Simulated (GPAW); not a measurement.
Entries from a set of simulations; values are calculated unless marked as measured.

```
STM contrast on Cl-GeGe-Cl chair monolayer
1.0
     4.22691    0.00000    0.00000
    -2.11346    3.66061    0.00000
     0.00000    0.00000   21.06070
Cl Ge
2 2
Direct
  0.66667 0.33333 0.37985
  0.33333 0.66667 0.62015
  0.66667 0.33333 0.48387
  0.33333 0.66667 0.51613
# method: GPAW, PAW setups; slab in vacuum (and 1 further level or step)
# program: GPAW 26.7.0
# settings of one run: mode pw, cutoff 400 eV, PBE, k mesh (9, 9), fermi-dirac smearing, smearing width 0.05 eV, nbands 200, dipole on, probe 5.8 Å, height 3.5 Å, vac 8 Å, STM (-1, 1) V
# cost: 2 runs, 8.1 min in all on 1 thread of Arm Neoverse V1, shared host (the runs of this entry)
# notes: The images are of Tersoff-Hamann type: an s-wave tip, no tip-sample forces, heights closer than in a microscope. A level lies at the Fermi level, so the layer came out without a gap at this level of theory, however far the next level lies. The layer’s cell and atoms come from the relaxation; spin-orbit coupling and temperature are left out.
# work function, both faces: 6.23 eV
# dipole along the normal: 0.0016 e Å, near the numerical noise
# corrugation at -1 V: 0.527 Å as printed, 0.43 Å or less without short-wave noise
```

[Logs are printed without paths, hosts, clocks, repeated set-up lines and the standing remarks that a program may print on its own settings, such as how far it seeks lower states.]

[Hosts, paths, dates, database ids (printed as entryN), source tags and the programs' standing remarks are cut or masked in the printed files.]
